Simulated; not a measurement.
# Te on Pt(100): change of the work function

How does Te on the hollow site change the work function of Pt(100) as the layer fills?

Main program and level: unnamed code; plane-wave DFT, PBE, built-in PAW, in the first sound run; inputs show where later runs differ.

### Step 1. The structure

The cell holds 4 atoms: 4 Pt. Its edges and angles: a = 2.772 Å, b = 2.772 Å, c = 23.880 Å, α = 90.0°, β = 90.0°, γ = 90.0°. Vacuum lies along c.

### Step 2. The clean slab

The bare slab comes first, as the zero from which every change is counted. The two lowest layers are held at bulk places and the upper ones relax. The dipole correction removes the false field that a one-sided slab makes across the periodic vacuum, so each face gets a flat vacuum level of its own.

Contents of input.yaml:

```yaml
crystal:
  lattice:
    - [2.7718585823, 0.0, 0.0]
    - [0.0, 2.7718585823, 0.0]
    - [0.0, 0.0, 23.88]
  atoms:
    - { symbol: Pt, position: [0.5, 0.5, 0.3768844221] }
    - { symbol: Pt, position: [0.0, 0.0, 0.458961474] }
    - { symbol: Pt, position: [0.5, 0.5, 0.541038526] }
    - { symbol: Pt, position: [0.0, 0.0, 0.6231155779] }
kpoints:
  mp_grid: { grid: [11, 11, 1] }
hamiltonian:
  xc: pbe
scf:
  occupations: { method: fermi_dirac, width: 0.1 }
  convergence: { dr2_threshold: 1.0e-08 }
efield:
  axis: 3
  dipole_correction: true
  ramp_position: 0.97
  ramp_width: 0.06
relax:
  f_tol: 0.02
  max_steps: 60
  constraints: [{ sites: [0, 1] }]
output:
  write_potential: true
  write_density: true
  volumetric_format: npy
```

Launch:

```sh
$ dft run input.yaml --threads 4 --pin off --max-ram 12288MiB --backend cpu --events-out ev --progress --plain --runs-dir out
```

Numbers of over 12 decimals in the logs are rounded to 6 here.

Log:

```text
Engine: dft, aarch64-unknown-linux-gnu
Pseudopotentials: kind: paw
Pseudopotential: Pt, paw, valence charge 18, recommended cutoff 420 eV (normal), Pt.paw
Functional definition: PBE
  parameter kappa = 0.804
  parameter beta = 0.066725
  exchange = pbe_x(kappa = kappa, mu = beta*pi^2/3)
  correlation = pbe_c(beta = beta)
Crystal: 4 atoms, lattice volume = 183.475 Å³
Basis set: ecut = 420 eV, 3659 PW (Γ), exchange–correlation on 40×40×320 points (8 copies of the dense FFT grid, shifted against one another)
Bands: 44, of which v1, the nominal top of the filled ones, is band 36 counted from 1 (35 counted from 0)
Symmetry: 8 space group operations
k-points: 21 of 121
Non-local potential: Pt, projectors of the file, l = 0: 3, l = 1: 2, l = 2: 2, l = 3: 1
PAW form: soft (Blöchl's): semilocal exchange-correlation on the pseudo side does not see the compensation charge
PAW one-centre angular grid: Pt, 590 points (default); XC on 64 Gauss nodes
Initial density: superposition of atomic densities (neutral atoms: chi_scale 0, normalization atom), corrected by the library's trained network
Initial wavefunctions: pseudopotential atomic-orbital guess
Functional: x = pbe(κ = 0.804, μ = 0.219515), c = pbe(β = 0.066725)
SCF iter   1: F=—  HF=-50090.448892 eV  |F-HF|=—  |Δ(HF+E_count)|=         —  Δρ=7.64e-3  dr2=5.63e-1  ethr=1.77e-3  p=0.000 e·Å  D=1.04e-13 V/Å  ΔV_dip=-0.00 eV  dr2_dipole=2.03e-7  V_vac-E_F(+/−)=5.20/5.20 eV  ⟨swp⟩=8.1  Hψ=4193  notcnv=0  defer=7
efield: sawtooth ramp at fractional position 0.9700 (set: `efield.ramp_position`, or a place that a band, a saddle search or an elastic batch's reference lends), width 0.0600; the density the first Hamiltonian is built on has a dipole p = 0.000 e·Å; the dipole correction subtracts the counter field D = 1.04e-13 V/Å, which shifts the + side's vacuum level by -0.00 eV against the − side's; the planar-averaged density in the ramp window peaks in size at 3.8e-6 e/Å³
preconditioner: auto → LDOS  [metal: Δε(μ)=0.027 eV  Ē_g=7.419 eV  σ=0.100 eV  W_gap=0.07  n_scr=36 (ndim 8)  ℏωp=17.3 eV  f_vac=0.607  D(μ)=6.83/eV (n_scr^D=54)  β→1.0]
SCF iter   2: F=—  HF=-50090.434069 eV  |F-HF|=—  |Δ(HF+E_count)|=   1.48e-2  Δρ=5.14e-3  dr2=8.78e-2  ethr=7.81e-4  p=0.000 e·Å  D=7.48e-6 V/Å  ΔV_dip=-0.00 eV  dr2_dipole=1.27e-7  V_vac-E_F(+/−)=5.66/5.66 eV  ⟨swp⟩=2.5  Hψ=1298  notcnv=0  defer=18
SCF iter   3: F=—  HF=-50090.426787 eV  |F-HF|=—  |Δ(HF+E_count)|=   7.28e-3  Δρ=1.87e-3  dr2=6.56e-2  ethr=1.22e-4  p=-0.000 e·Å  D=-1.56e-6 V/Å  ΔV_dip=0.00 eV  dr2_dipole=2.72e-8  V_vac-E_F(+/−)=5.54/5.54 eV  ⟨swp⟩=2.0  Hψ=1450  notcnv=0  defer=18
SCF iter   4: F=—  HF=-50090.422577 eV  |F-HF|=—  |Δ(HF+E_count)|=   4.21e-3  Δρ=7.21e-4  dr2=1.55e-3  ethr=9.11e-5  p=-0.000 e·Å  D=-2.46e-7 V/Å  ΔV_dip=0.00 eV  dr2_dipole=2.47e-9  V_vac-E_F(+/−)=5.66/5.66 eV  ⟨swp⟩=2.1  Hψ=1146  notcnv=0  defer=18
SCF iter   5: F=—  HF=-50090.422666 eV  |F-HF|=—  |Δ(HF+E_count)|=   8.89e-5  Δρ=2.63e-4  dr2=1.27e-4  ethr=2.15e-6  p=0.000 e·Å  D=2.77e-7 V/Å  ΔV_dip=-0.00 eV  dr2_dipole=1.15e-10  V_vac-E_F(+/−)=5.64/5.64 eV  ⟨swp⟩=2.3  Hψ=1458  notcnv=0  defer=18
SCF iter   6: F=—  HF=-50090.422691 eV  |F-HF|=—  |Δ(HF+E_count)|=   2.48e-5  Δρ=6.53e-5  dr2=1.86e-5  ethr=1.76e-7  p=0.000 e·Å  D=1.37e-7 V/Å  ΔV_dip=-0.00 eV  dr2_dipole=4.44e-14  V_vac-E_F(+/−)=5.64/5.64 eV  ⟨swp⟩=2.1  Hψ=1387  notcnv=0  defer=18
SCF iter   7: F=—  HF=-50090.422717 eV  |F-HF|=—  |Δ(HF+E_count)|=   2.60e-5  Δρ=2.13e-5  dr2=6.23e-7  ethr=2.59e-8  p=0.000 e·Å  D=6.59e-8 V/Å  ΔV_dip=-0.00 eV  dr2_dipole=4.56e-12  V_vac-E_F(+/−)=5.64/5.64 eV  ⟨swp⟩=2.1  Hψ=1349  notcnv=0  defer=18
SCF iter   8: F=—  HF=-50090.422716 eV  |F-HF|=—  |Δ(HF+E_count)|=   3.55e-7  Δρ=5.49e-6  dr2=1.26e-7  ethr=8.66e-10  p=0.000 e·Å  D=2.23e-8 V/Å  ΔV_dip=-0.00 eV  dr2_dipole=8.39e-13  V_vac-E_F(+/−)=5.64/5.64 eV  ⟨swp⟩=2.8  Hψ=1695  notcnv=0  defer=18
SCF iter   9: F=-50090.422716 eV  HF=-50090.422716 eV  |F-HF|=7.06e-9  |Δ(HF+E_count)|=   4.63e-8  Δρ=1.32e-6  dr2=4.66e-9  ethr=1.39e-11  p=0.000 e·Å  D=1.51e-8 V/Å  ΔV_dip=-0.00 eV  dr2_dipole=1.58e-13  V_vac-E_F(+/−)=5.64/5.64 eV  ⟨swp⟩=8.6  Hψ=7139  notcnv=0
SCF 1 converged in 9 iterations: F = -50090.422716 eV  dr2 = 4.66e-9
  greatest PAW one-centre occupation: 1.000 electrons in one spin orbital (limit 2), on the Pt atom at site 1 (counted from 0), in its partial waves of l = 0
relax step   1: F+E_penalty+E_count = -50090.42271640 eV  Δ(F+E_penalty+E_count) = +0.000e0 eV  max|allowed force component| = 2.324e-1 eV/Å  Δτ_max = 0.0000 Å  (9 SCF iters, accepted)
Initial density: handed on by an earlier stage of this run
Initial wavefunctions: those handed on with the density
iter 1 solved again at ethr=1.18e-4 eV; its pass at ethr=3.10e-3 eV (dr2=8.51e-2 eV) is discarded
SCF iter   1: F=—  HF=-50090.430785 eV  |F-HF|=—  |Δ(HF+E_count)|=         —  Δρ=6.55e-3  dr2=1.01e-1  ethr=1.18e-4  p=0.000 e·Å  D=1.38e-7 V/Å  ΔV_dip=-0.00 eV  dr2_dipole=1.74e-2  V_vac-E_F(+/−)=5.67/5.67 eV  ⟨swp⟩=2.0  Hψ=3680  notcnv=0  defer=18
efield: sawtooth ramp at fractional position 0.9700 (set: `efield.ramp_position`, or a place that a band, a saddle search or an elastic batch's reference lends), width 0.0600; the density the first Hamiltonian is built on has a dipole p = 0.000 e·Å; the dipole correction subtracts the counter field D = 1.38e-7 V/Å, which shifts the + side's vacuum level by -0.00 eV against the − side's; the planar-averaged density in the ramp window peaks in size at 4.1e-7 e/Å³
eigensolver tolerance schedule calibrated: the retry pair's looser diagonalisation under-reported the residual by θ = 0.15 (0.11/decade); ethr = c·dr2/N_el runs at the constant in force after the calibration composes with the one it found (an armed cap, an earlier calibration), c = 8.6e-2
preconditioner: auto → LDOS  [metal: Δε(μ)=0.009 eV  Ē_g=7.434 eV  σ=0.100 eV  W_gap=0.02  n_scr=36 (ndim 8)  ℏωp=17.3 eV  f_vac=0.603  D(μ)=7.17/eV (n_scr^D=64)  β→1.0]
SCF iter   2: F=—  HF=-50090.429157 eV  |F-HF|=—  |Δ(HF+E_count)|=   1.63e-3  Δρ=2.81e-3  dr2=3.69e-2  ethr=1.18e-4  p=0.004 e·Å  D=4.03e-3 V/Å  ΔV_dip=-0.10 eV  dr2_dipole=6.92e-3  V_vac-E_F(+/−)=5.56/5.66 eV  ⟨swp⟩=2.0  Hψ=1573  notcnv=0  defer=18
SCF iter   3: F=—  HF=-50090.422933 eV  |F-HF|=—  |Δ(HF+E_count)|=   6.22e-3  Δρ=1.05e-3  dr2=5.54e-3  ethr=4.39e-5  p=-0.001 e·Å  D=-1.10e-3 V/Å  ΔV_dip=0.03 eV  dr2_dipole=5.26e-5  V_vac-E_F(+/−)=5.69/5.66 eV  ⟨swp⟩=2.2  Hψ=1571  notcnv=0  defer=18
[...]
SCF iter   9: F=—  HF=-50090.422167 eV  |F-HF|=—  |Δ(HF+E_count)|=   2.67e-7  Δρ=3.61e-6  dr2=5.91e-8  ethr=3.67e-10  p=-0.000 e·Å  D=-1.75e-4 V/Å  ΔV_dip=0.00 eV  dr2_dipole=1.75e-11  V_vac-E_F(+/−)=5.66/5.66 eV  ⟨swp⟩=2.1  Hψ=1311  notcnv=0  defer=18
SCF iter  10: F=—  HF=-50090.422167 eV  |F-HF|=—  |Δ(HF+E_count)|=   6.78e-8  Δρ=1.84e-6  dr2=1.94e-8  ethr=7.03e-11  p=-0.000 e·Å  D=-1.72e-4 V/Å  ΔV_dip=0.00 eV  dr2_dipole=4.49e-10  V_vac-E_F(+/−)=5.66/5.66 eV  ⟨swp⟩=1.9  Hψ=1180  notcnv=0  defer=18
SCF iter  11: F=-50090.422167 eV  HF=-50090.422167 eV  |F-HF|=1.66e-9  |Δ(HF+E_count)|=   1.48e-8  Δρ=7.54e-7  dr2=4.14e-9  ethr=1.19e-11  p=-0.000 e·Å  D=-1.71e-4 V/Å  ΔV_dip=0.00 eV  dr2_dipole=1.88e-12  V_vac-E_F(+/−)=5.66/5.66 eV  ⟨swp⟩=9.6  Hψ=6168  notcnv=0
SCF 2 converged in 11 iterations: F = -50090.422167 eV  dr2 = 4.14e-9
relax step   2: F+E_penalty+E_count = -50090.42216710 eV  Δ(F+E_penalty+E_count) = +5.493e-4 eV  max|allowed force component| = 1.978e-1 eV/Å  Δτ_max = 0.1037 Å  (11 SCF iters, rejected (line search))
SCF iter   1: F=—  HF=-50090.433346 eV  |F-HF|=—  |Δ(HF+E_count)|=         —  Δρ=3.81e-3  dr2=5.84e-2  ethr=4.24e-4  p=-0.000 e·Å  D=-1.71e-4 V/Å  ΔV_dip=0.00 eV  dr2_dipole=1.43e-2  V_vac-E_F(+/−)=5.64/5.63 eV  ⟨swp⟩=4.8  Hψ=2245  notcnv=0  defer=18
efield: sawtooth ramp at fractional position 0.9700 (set: `efield.ramp_position`, or a place that a band, a saddle search or an elastic batch's reference lends), width 0.0600; the density the first Hamiltonian is built on has a dipole p = -0.000 e·Å; the dipole correction subtracts the counter field D = -1.71e-4 V/Å, which shifts the + side's vacuum level by +0.00 eV against the − side's; the planar-averaged density in the ramp window peaks in size at 4.2e-7 e/Å³
preconditioner: auto → LDOS  [metal: Δε(μ)=0.027 eV  Ē_g=7.444 eV  σ=0.100 eV  W_gap=0.07  n_scr=36 (ndim 8)  ℏωp=17.3 eV  f_vac=0.605  D(μ)=7.00/eV (n_scr^D=62)  β→1.0]
SCF iter   2: F=—  HF=-50090.431009 eV  |F-HF|=—  |Δ(HF+E_count)|=   2.34e-3  Δρ=1.54e-3  dr2=1.03e-2  ethr=8.11e-5  p=-0.002 e·Å  D=-1.94e-3 V/Å  ΔV_dip=0.05 eV  dr2_dipole=1.85e-3  V_vac-E_F(+/−)=5.69/5.65 eV  ⟨swp⟩=2.0  Hψ=1544  notcnv=0  defer=18
SCF iter   3: F=—  HF=-50090.429584 eV  |F-HF|=—  |Δ(HF+E_count)|=   1.42e-3  Δρ=7.99e-4  dr2=3.53e-3  ethr=1.43e-5  p=0.001 e·Å  D=1.23e-3 V/Å  ΔV_dip=-0.03 eV  dr2_dipole=3.13e-5  V_vac-E_F(+/−)=5.61/5.64 eV  ⟨swp⟩=2.2  Hψ=1527  notcnv=0  defer=18
SCF iter   4: F=—  HF=-50090.429103 eV  |F-HF|=—  |Δ(HF+E_count)|=   4.81e-4  Δρ=3.02e-4  dr2=4.19e-4  ethr=4.90e-6  p=0.000 e·Å  D=4.36e-4 V/Å  ΔV_dip=-0.01 eV  dr2_dipole=1.66e-5  V_vac-E_F(+/−)=5.64/5.65 eV  ⟨swp⟩=2.1  Hψ=1232  notcnv=0  defer=18
SCF iter   5: F=—  HF=-50090.429029 eV  |F-HF|=—  |Δ(HF+E_count)|=   7.42e-5  Δρ=9.18e-5  dr2=7.67e-5  ethr=5.82e-7  p=0.000 e·Å  D=8.06e-5 V/Å  ΔV_dip=-0.00 eV  dr2_dipole=5.72e-7  V_vac-E_F(+/−)=5.64/5.65 eV  ⟨swp⟩=2.2  Hψ=1383  notcnv=0  defer=18
SCF iter   6: F=—  HF=-50090.429023 eV  |F-HF|=—  |Δ(HF+E_count)|=   5.51e-6  Δρ=3.21e-5  dr2=1.07e-5  ethr=1.06e-7  p=-0.000 e·Å  D=-5.62e-5 V/Å  ΔV_dip=0.00 eV  dr2_dipole=3.70e-8  V_vac-E_F(+/−)=5.65/5.65 eV  ⟨swp⟩=2.0  Hψ=1317  notcnv=0  defer=18
SCF iter   7: F=—  HF=-50090.429027 eV  |F-HF|=—  |Δ(HF+E_count)|=   4.23e-6  Δρ=1.56e-5  dr2=8.70e-7  ethr=1.49e-8  p=-0.000 e·Å  D=-7.33e-5 V/Å  ΔV_dip=0.00 eV  dr2_dipole=3.84e-10  V_vac-E_F(+/−)=5.65/5.65 eV  ⟨swp⟩=1.4  Hψ=924  notcnv=0  defer=18
SCF iter   8: F=—  HF=-50090.429032 eV  |F-HF|=—  |Δ(HF+E_count)|=   4.43e-6  Δρ=4.54e-6  dr2=6.60e-8  ethr=1.21e-9  p=-0.000 e·Å  D=-8.09e-5 V/Å  ΔV_dip=0.00 eV  dr2_dipole=1.65e-10  V_vac-E_F(+/−)=5.65/5.65 eV  ⟨swp⟩=2.0  Hψ=1374  notcnv=0  defer=18
SCF iter   9: F=—  HF=-50090.429032 eV  |F-HF|=—  |Δ(HF+E_count)|=   1.15e-7  Δρ=1.95e-6  dr2=1.73e-8  ethr=1.39e-11  p=-0.000 e·Å  D=-7.68e-5 V/Å  ΔV_dip=0.00 eV  dr2_dipole=1.67e-10  V_vac-E_F(+/−)=5.65/5.65 eV  ⟨swp⟩=10.1  Hψ=6657  notcnv=0
SCF iter  10: F=-50090.429032 eV  HF=-50090.429032 eV  |F-HF|=2.96e-9  |Δ(HF+E_count)|=   2.74e-8  Δρ=1.08e-6  dr2=4.64e-9  ethr=1.39e-11  p=-0.000 e·Å  D=-7.39e-5 V/Å  ΔV_dip=0.00 eV  dr2_dipole=4.49e-12  V_vac-E_F(+/−)=5.65/5.65 eV  ⟨swp⟩=9.4  Hψ=6153  notcnv=0
SCF 3 converged in 10 iterations: F = -50090.429032 eV  dr2 = 4.64e-9
relax step   3: F+E_penalty+E_count = -50090.42903199 eV  Δ(F+E_penalty+E_count) = -6.316e-3 eV  max|allowed force component| = 1.714e-2 eV/Å  Δτ_max = 0.0464 Å  (10 SCF iters, accepted)
NSCF: frozen V_eff on 21 k-points
the band table was solved once a step of the walk had ended and its energy, with any forces and stress, was formed, with the checks that follow a solve (5065 applications of the Hamiltonian). They found nothing against the state; the energy, forces and stress were not computed again (output.eigenvalues in the input reference)
WARN: The output density's exchange-correlation potential varies sharply where the density is thin. Do not read a vacuum level from v_tot or v_xc, or from such a field of the output density. On a cell that repeats whose density bears no net charge and no dipole along the vacuum's axis use v_es (v_loc + v_h of the components); under efield.dipole_correction with no amplitude use v_es + v_field, which holds any externa [...]
SCF converged after 10 iterations
Free energy (F): -50090.429032 eV
Harris-Foulkes:  -50090.429032 eV  (|F-HF|=2.96e-9)
Internal energy: -50090.203629 eV  (E = F + TS)
E sigma→0 (E₀):  -50090.316330 eV
Entropy (-TS):   -0.225403 eV (-56.351 meV/atom)
Fermi energy:    3.859681 eV
Dipole field:    D = -0.000077 V/Å  (p = -0.000078 e·Å, saw-weighted, corrected)
Work function:   Φ+ = 5.6472 eV   Φ− = 5.6454 eV
Levels:          The Fermi level and band energies are counted from a zero that moves with the ramp; work functions are not
--- Per-component energies (eV) ---
  E_band       = -1889.364602
  E_kinetic    = 2546.886278
  E_local      = -116657.120372  (includes V_loc(G=0)·N_el)
  E_nonlocal   = 801.008558
  E_hartree    = 56890.720759
  E_xc         = -1043.935505
  E_vxc        = -1206.864901  (∫ρ·V_xc dr)
  E_paw        = -37816.430335  (= ΣΔE_a)
  E_vpaw       = -1154.716465  (= ΣTr[D̂ρ^β])
  E_aug_tail   = 0.000803  (compensation charges beyond the density's cutoff)
  E_efield     = 0.000000  (sawtooth field / dipole correction)
  E_vefield    = 0.000118  (∫n·V_field dr)
  E_ewald      = 45188.666186
  E_smearing   = -0.225403  (= −TS)
  E_closure    = -0.000000  (closes the sum)
  Σ components = -50090.429032   (vs F -50090.429032, Δ=0.00e0)
--- Forces (eV/Å), atoms counted from 1 ---
  atom   1  Pt     0.00000000     0.00000000    -0.05154502
  atom   2  Pt     0.00000000     0.00000000     0.03404899
  atom   3  Pt     0.00000000     0.00000000     0.01713606
  atom   4  Pt     0.00000000     0.00000000     0.00034833
  max |Σ_I F_I| component: 1.16e-5 eV/Å
--- Band table (eV; the first three rows and the last of 21) ---
  k-point 0: bands = [... 32 lower, 3.1306, 3.2089, 3.2089, 3.8309, 4.0077, 4.1226, 4.1226, 4.1303, ... 4 higher]
  k-point 1: bands = [... 32 lower, 2.7026, 2.7277, 3.4875, 3.5424, 3.6289, 3.8812, 4.1895, 4.7900, ... 4 higher]
  k-point 2: bands = [... 32 lower, 2.4314, 2.4819, 3.3391, 3.3798, 3.5032, 3.8620, 4.1610, 5.7973, ... 4 higher]
  k-point 20: bands = [... 32 lower, 4.0945, 4.2427, 4.6812, 4.7772, 6.5819, 7.7308, 9.0363, 10.3194, ... 4 higher]
--- Relaxed structure (3 steps of the walk, 2 accepted, 0 SCFs on fresh bases) ---
  F+E_penalty+E_count = -50090.42903199 eV   max|allowed force component| = 1.714e-2 eV/Å
  atoms:
    - { symbol: Pt, position: [0.5, 0.5, 0.3768844221] }
    - { symbol: Pt, position: [0.0, 0.0, 0.458961474] }
    - { symbol: Pt, position: [0.5, 0.5, 0.542666] }
    - { symbol: Pt, position: [0, 0.0, 0.625060] }
```

Run time: 17 s. Hardware: 4 threads of Arm Neoverse V1, shared host; peak memory 0.51 GiB; 65 s of CPU time.

Step by step:

```tsv
step	energy less that of the first step (eV)	largest force component (eV/Å)
1	0.0000	0.2324
2	0.0005	0.1978
3	-0.0063	0.0171
```

Relaxation step 2 was tried and not accepted.

The run keeps the 8 symmetry operations that it works with, so distortions that break them were not tested.

The atoms that moved most (Å):

```tsv
atom	dx	dy	dz	length
Pt4	0.000	0.000	0.046	0.046
Pt3	0.000	0.000	0.039	0.039
```

Final coordinates:

```cif
data_structure
_symmetry_space_group_name_H-M 'P 1'
_symmetry_Int_Tables_number 1
_cell_length_a 2.7719
_cell_length_b 2.7719
_cell_length_c 23.8800
_cell_angle_alpha 90.000
_cell_angle_beta 90.000
_cell_angle_gamma 90.000
_cell_volume 183.47
loop_
_atom_site_label
_atom_site_type_symbol
_atom_site_fract_x
_atom_site_fract_y
_atom_site_fract_z
_atom_site_occupancy
Pt1 Pt 0.50000 0.50000 0.37688 1
Pt2 Pt 0.00000 0.00000 0.45896 1
Pt3 Pt 0.50000 0.50000 0.54267 1
Pt4 Pt 0.00000 0.00000 0.62506 1
```

Numbers from this step:

| Quantity | Value |
| --- | --- |
| energy at zero smearing | -50090.3163 eV |
| work function, upper face | 5.647 eV |
| dipole along the normal | -7.79e-5 e·Å |

Running mean over 1.96 Å of the planar mean; the ramp of the sawtooth is left out. The electron's electrostatic potential energy less the Fermi level by z:

```tsv
z (Å)	electron's electrostatic potential energy less the Fermi level (eV)
3.0	5.65
3.5	5.65
4.0	5.65
4.5	5.64
5.0	5.64
5.5	5.64
6.0	5.60
6.5	5.48
7.0	4.95
7.5	2.58
8.0	-3.04
8.5	-8.80
9.0	-11.3
9.5	-11.8
10.0	-12.0
10.5	-12.1
11.0	-12.1
11.5	-11.9
12.0	-11.8
12.5	-12.0
13.0	-12.1
13.5	-12.0
14.0	-11.9
14.5	-11.7
15.0	-11.1
15.5	-8.09
16.0	-2.09
16.5	3.14
17.0	5.08
17.5	5.51
18.0	5.61
18.5	5.64
19.0	5.65
19.5	5.65
20.0	5.65
20.5	5.65
```

The relaxation took 3 steps and lowered the energy by 0.0063 eV; the largest force on the free atoms ends at 0.017 eV/Å.

The work function of the upper face is 5.65 eV.

(Part 1 of 5 ends here.)

[Logs are printed without paths, hosts, clocks, repeated set-up lines and the standing remarks that a program may print on its own settings, such as how far it seeks lower states.]

[Hosts, paths, dates, database ids (printed as entryN), source tags and the programs' standing remarks are cut or masked in the printed files.]

[Maps of the electrostatic potential energy from the program leave out the sawtooth potential of an applied field or a dipole correction, so their vacuum need not be flat; planar profiles and work functions include it.]
